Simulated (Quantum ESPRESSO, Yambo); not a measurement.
# HfTe2 (2H monolayer): G0W0 with Yambo, start to end, part 2 of 3

Aim: the G0W0 gap of HfTe2 (2H monolayer) on PBE, step by step.

Quantum ESPRESSO 7.5 and Yambo 5.3.0; PBE and many-body steps on it, plane waves. Known limits of the many-body steps: not at the basis limit; no spin-orbit coupling.

So far. Step 2 (Ground state): The gap is indirect, with the least direct gap 0.41 eV higher. Step 3 (Bands along the symmetry lines): The gap is 0.397 eV, −0.001 eV from the run before at this level.

### 4. Empty states on the mesh, 6×6×1 mesh, 83 bands

Level of this step: DFT, PBE, plane waves, norm-conserving pseudopotentials (Quantum ESPRESSO).

The sums over transitions need many empty states on a uniform mesh; this step solves for them.

pw.in reads:

```
&control
  calculation = 'nscf'
  prefix = 'x'
  outdir = 'o'
  pseudo_dir = 'pseudo'
/
&system
  ibrav = 0
  nat = 3
  ntyp = 2
  ecutwfc = 88.0
  nbnd = 83
  force_symmorphic = .true.
/
&electrons
  conv_thr = 1e-9
  electron_maxstep = 80
  diago_full_acc = .true.
  diago_thr_init = 5e-6
/
ATOMIC_SPECIES
  Hf 178.49 Hf.upf
  Te 127.6 Te.upf
CELL_PARAMETERS angstrom
  3.9247833310 0.0000000002 0.0000000000
  -1.9623916657 3.3989620689 0.0000000000
  0.0000000000 0.0000000000 17.0000000000
ATOMIC_POSITIONS crystal
  Hf 0.3333333333 0.6666666667 0.5000000000
  Te 0.6666666667 0.3333333333 0.6085994027
  Te 0.6666666667 0.3333333333 0.3914005973
K_POINTS automatic
  6 6 1 0 0 0
```

On the command line:

```
$ OMP_NUM_THREADS=1 mpirun -n 4 pw.x -nk 4 -in pw.in > pw.out
```

The program printed:

```text
[banner, memory and clock lines left out]
Program PWSCF v.7.5 starts

     Atomic positions and unit cell read from directory:
     o/x.save/

     Message from routine setup:
     using ibrav=0 with symmetry is DISCOURAGED, use correct ibrav instead

     G-vector sticks info

     bravais-lattice index     =            0
     lattice parameter (alat)  =       7.4168  a.u.
     unit-cell volume          =    1530.4091 (a.u.)^3
     number of atoms/cell      =            3
     number of atomic types    =            2
     number of electrons       =        60.00
     number of Kohn-Sham states=           83
     kinetic-energy cutoff     =      88.0000  Ry
     charge density cutoff     =     352.0000  Ry
     Exchange-correlation= PBE
                           (   1   4   3   4   0   0   0)

     celldm(1)=   7.416766  celldm(2)=   0.000000  celldm(3)=   0.000000
     celldm(4)=   0.000000  celldm(5)=   0.000000  celldm(6)=   0.000000

     crystal axes: (cart. coord. in units of alat)
               a(1) = (   1.000000   0.000000   0.000000 )
               a(2) = (  -0.500000   0.866025   0.000000 )
               a(3) = (   0.000000   0.000000   4.331449 )

     reciprocal axes: (cart. coord. in units 2 pi/alat)
               b(1) = (  1.000000  0.577350 -0.000000 )
               b(2) = ( -0.000000  1.154701  0.000000 )
               b(3) = (  0.000000 -0.000000  0.230870 )
     Pseudo is Norm-conserving + core correction, Zval = 12.0
     Generated using ONCVPSP code by D. R. Hamann
     Using radial grid of 1656 points,  8 beta functions with:
     Pseudo is Norm-conserving + core correction, Zval = 24.0
     Generated using ONCVPSP code by D. R. Hamann
     Using radial grid of 1294 points,  8 beta functions with:
     Hf               12.00   178.49000     Hf( 1.00)
     Te               24.00   127.60000     Te( 1.00)

     12 Sym. Ops. (no inversion) found

   Cartesian axes

     site n.     atom                  positions (alat units)
         1        Hf     tau(   1) = (  -0.0000000   0.5773503   2.1657246  )
         2        Te     tau(   2) = (   0.5000000   0.2886751   2.6361175  )
         3        Te     tau(   3) = (   0.5000000   0.2886751   1.6953318  )

     number of k points=     7
                       cart. coord. in units 2pi/alat
        k(    1) = (   0.0000000   0.0000000   0.0000000), wk =   0.0555556
        k(    2) = (  -0.0000000   0.1924501   0.0000000), wk =   0.3333333
        k(    3) = (  -0.0000000   0.3849002   0.0000000), wk =   0.3333333
        k(    4) = (   0.0000000  -0.5773503   0.0000000), wk =   0.1666667
        k(    5) = (   0.1666667   0.2886751   0.0000000), wk =   0.3333333
        k(    6) = (   0.1666667   0.4811252   0.0000000), wk =   0.6666667
        k(    7) = (   0.3333333   0.5773503   0.0000000), wk =   0.1111111

     Dense  grid:   170723 G-vectors     FFT dimensions: (  45,  45, 192)

     The potential is recalculated from file :
     o/x.save/charge-density

     Starting wfcs are   36 randomized atomic wfcs +   47 random wfcs

     Band Structure Calculation

     End of band structure calculation

          k = 0.0000 0.0000 0.0000 ( 21239 PWs)   bands (ev):

  -157.4926-157.4926-107.5308-107.5308-107.5308-107.5308-107.4913-107.4912
   -61.4868 -34.8111 -34.8111 -34.8092 -34.8092 -34.7789 -34.7789 -34.7758
   -34.7758 -34.7675 -34.7606 -30.0702 -30.0702 -29.9942 -10.4375  -9.4359
    -3.1185   0.0114   0.0114   0.1960   0.8956   0.8956   2.4165   4.2381
[...]
21.0333  21.2180  21.8423

          k =-0.0000 0.1925 0.0000 ( 21281 PWs)   bands (ev):

  -157.4926-157.4926-107.5308-107.5308-107.5308-107.5308-107.4913-107.4912
[...]
22.1387  22.5036  22.6145

          k =-0.0000 0.3849 0.0000 ( 21333 PWs)   bands (ev):

  -157.4926-157.4926-107.5308-107.5308-107.5308-107.5308-107.4913-107.4912
[...]
17.3117  18.2856  18.6353  18.7722  18.7879  19.3729  19.4703  19.5752
    19.7392  20.0748  20.5103  20.6974  20.7321  21.2645  21.3142  21.6400
    21.8869  22.2731  22.8915

          k = 0.0000-0.5774 0.0000 ( 21380 PWs)   bands (ev):

     [... further k-points ...]

     highest occupied, lowest unoccupied level (ev):     0.8956    1.3035

     XML data file, pseudopotentials, collected wavefunctions
```

Run time: 41 s. Hardware: 4 MPI ranks of Arm Neoverse V1, shared host; peak memory 1.1 GiB.

Numbers from this step:

```yaml
gap: 0.4079 eV
k_of_the_valence_top: 0, 0, 0
k_of_the_conduction_bottom: 0, -0.5, 0
least_direct_gap: 0.8106 eV
k_points_computed: 7
lowest_point_of_the_top_converged_band_above_the_valence_top: 20.95 eV
```

On this mesh the gap is 0.408 eV.

### 5. Conversion and set-up

This step: Yambo 5.3.0; conversion and set-up on PBE, plane waves, norm-conserving pseudopotentials.

The states are converted to the many-body program's format and the q mesh is built.

On the command line:

```
$ (cd o/x.save; p2y > p2y.log; mv SAVE ../..); yambo > setup.log
```

The program printed:

```text
 Yambo, version 5.3.0

 [02] CORE Variables Setup
 =========================

  [02.01] Unit cells
  ==================

  Cell kind             :  HCP
  Atoms in the cell     :  Hf  Te
  number of Hf atoms    :  1
  number of Te atoms    :  2

  List of atomic masses
  Mass of Hf    :  178.4900
  Mass of Te    :  127.6000

  List of atomic coordinates    : [cc]
  Hf1       : -0.62280E-09   4.2821       16.063      order 1
  Te1       :   3.70838   2.14104  19.55147  order 2
  Te2       :   3.70838   2.14104  12.57388  order 3

  Alat factors          :   7.41677   6.42311  32.12534 [a.u.]
  Direct lattice volume :   1530.41    [a.u.]
  Direct lattice vectors:  A[ 1 ]  A[ 2 ]  A[ 3 ]
   A[ 1 ]:   1.0000      0.58841E-10   0.0000      [iru]
    7.4168      0.37795E-09   0.0000      [cc]
   A[ 2 ]: -0.500000  1.000000  0.000000  [iru]
  -3.708383  6.423107  0.000000  [cc]
   A[ 3 ]:  0.000000  0.000000  1.000000  [iru]
    0.00000   0.00000  32.12534  [cc]

  Recip. lattice volume :  0.162081 [a.u.]
  Recip. lattice vectors:  B[ 1 ]  B[ 2 ]  B[ 3 ]
   B[ 1 ]:  1.000000  0.500000  0.000000  [iku]
   0.847160  0.489108 -0.000000  [cc]
   B[ 2 ]: -0.58841E-10   1.0000       0.0000      [iku]
  -0.49848E-10  0.97822       0.0000      [cc]
   B[ 3 ]:  0.000000  0.000000  1.000000  [iku]
   0.000000 -0.000000  0.195583  [cc]

  [02.02] Symmetries
  ==================

  Inversion symmetry    : yes
  Spatial inversion     : no
  Inversion index       :  13
  K-space Time-reversal : yes
  Magnetic symmetries   : no
  Time-reversal derived K-space symmetries:  13  24
  Group table correct   : yes
  Symmetries units      :  [cc]

   [S  1]:   1.0000     -0.13721E-27   0.0000     -0.31730E-16   1.0000       0.0000       0.0000       0.0000       1.0000
   [S  2]:  -1.0000     -0.10192E-09   0.0000     -0.11768E-09   1.0000       0.0000       0.0000       0.0000      -1.0000
   [S  3]: -0.500000  0.866025  0.000000 -0.866025 -0.500000  0.000000  0.000000  0.000000  1.000000
[...]
[S  9]: -0.500000 -0.866025  0.000000  0.866025 -0.500000  0.000000  0.000000  0.000000 -1.000000
   [S 10]: -0.500000  0.866025  0.000000 -0.866025 -0.500000  0.000000  0.000000  0.000000 -1.000000
     [... 12 further rows ...]
   [S*23]: -0.500000 -0.866025 -0.000000 -0.866025  0.500000 -0.000000 -0.000000 -0.000000 -1.000000
   [S*24]: -0.500000  0.866025 -0.000000  0.866025  0.500000 -0.000000 -0.000000 -0.000000 -1.000000

  [02.03] Reciprocal space
  ========================

  nG shells         :   7549
  nG charge         :  170723
  nG WFs            :  25097
  nC WFs            :  21380
  G-vecs. in first 80 shells:  [ Number ]
     1    3    5    7    9   11   17   29   41
    53   55   67   69   81   93   95  107  113
   125  137  139  151  163  175  177  189  195
[...]
787   799   801   825   837   849   861   873
  ...
[...]
K/Q-points units:
  rlu = crystal or reduced units; cc = cartesian coordinates; iku = interal k-units

  K [1]          [rlu]:  0.000000  0.000000  0.000000
         WF components:  21239
  K [2]          [rlu]:  0.16543E-26  0.16667       0.0000
         WF components:  21281
  K [3]          [rlu]:  0.77480E-28  0.33333       0.0000
         WF components:  21333
  K [4]          [rlu]: -0.62258E-28 -0.50000       0.0000
         WF components:  21380
  K [5]          [rlu]:  0.166667  0.166667  0.000000
         WF components:  21327
  K [6]          [rlu]:  0.166667  0.333333  0.000000
         WF components:  21334
  K [7]          [rlu]:  0.333333  0.333333  0.000000
         WF components:  21375

  [02.05] Energies & Occupations
  ==============================

  [X] === General ===
  [X] Electronic Temperature                        :  0.000000  0.000000 [eV K]
  [X] Bosonic    Temperature                        :  0.000000  0.000000 [eV K]
  [X] Finite Temperature mode                       : no
  [X] El. density                                   :  0.26457E+24 [cm-3]
  [X] Fermi Level                                   :  0.895628 [eV]

  [X] === Gaps and Widths ===
  [X] Conduction Band Min                           :  0.407885 [eV]
  [X] Valence Band Max                              :  0.000000 [eV]
  [X] Filled Bands                                  :  30
  [X] Empty Bands                                   :   31   83
  [X] Direct Gap                                    :  0.810578 [eV]
  [X] Direct Gap localized at k                     :   4
  [X] Indirect Gap                                  :  0.407885 [eV]
  [X] Indirect Gap between kpts                     :   1   4
  [X] Last valence band width                       :  0.645360 [eV]
  [X] 1st conduction band width                     :  1.112992 [eV]

  E @ K [1]:  [eV]
  -158.3882 -158.3882 -108.4264 -108.4264 -108.4264 -108.4264 -108.3869 -108.3868
[...]
occ @ K [1]
[...]
E @ K [2]:  [eV]
[...]
occ @ K [2]
[...]
E @ K [3]:  [eV]
[...]
occ @ K [3]
[...]
E @ K [4]:  [eV]
[...]
occ @ K [4]
[...]
E @ K [5]:  [eV]
[...]
occ @ K [5]
[...]
E @ K [6]:  [eV]
[...]
occ @ K [6]
[...]
E @ K [7]:  [eV]
[...]
occ @ K [7]
[...]
0.000000  0.000000  0.000000  0.000000  0.000000  0.000000  0.000000  0.000000
   0.000000  0.000000  0.000000  0.000000  0.000000  0.000000  0.000000  0.000000

 [03] Transferred momenta grid and indexing
 ==========================================

 IBZ Q-points                                      :   7
 BZ  Q-points                                      :   36

 K/Q-points units:
 rlu = crystal or reduced units; cc = cartesian coordinates; iku = interal k-units

 Q [1]          [rlu]:  0.000000  0.000000  0.000000
 Q [2]          [rlu]: -0.61065E-17  0.16667       0.0000
 Q [3]          [rlu]: -0.12213E-16  0.33333       0.0000
 Q [4]          [rlu]:  0.18320E-16 -0.50000       0.0000
 Q [5]          [rlu]:  0.166667  0.166667  0.000000
 Q [6]          [rlu]:  0.166667  0.333333  0.000000
 Q [7]          [rlu]:  0.333333  0.333333  0.000000

  [03.01] X indexes
  =================

   [03.01.01] Sigma indexes
   ========================

 [06] Game Over & Game summary
```

[end of part 2 of 3]

[Paths, hosts, dates, memory and timing lines, banners, echoed tables and standing remarks are left out of the program output.]

[Logs are printed without paths, hosts, clocks, repeated set-up lines and the standing remarks that a program may print on its own settings, such as how far it seeks lower states.]

[Runs of the session that timed out or met a known fault of the program may be left out.]

[Hosts, paths, dates, database ids (printed as entryN), source tags and the programs' standing remarks are cut or masked in the printed files.]
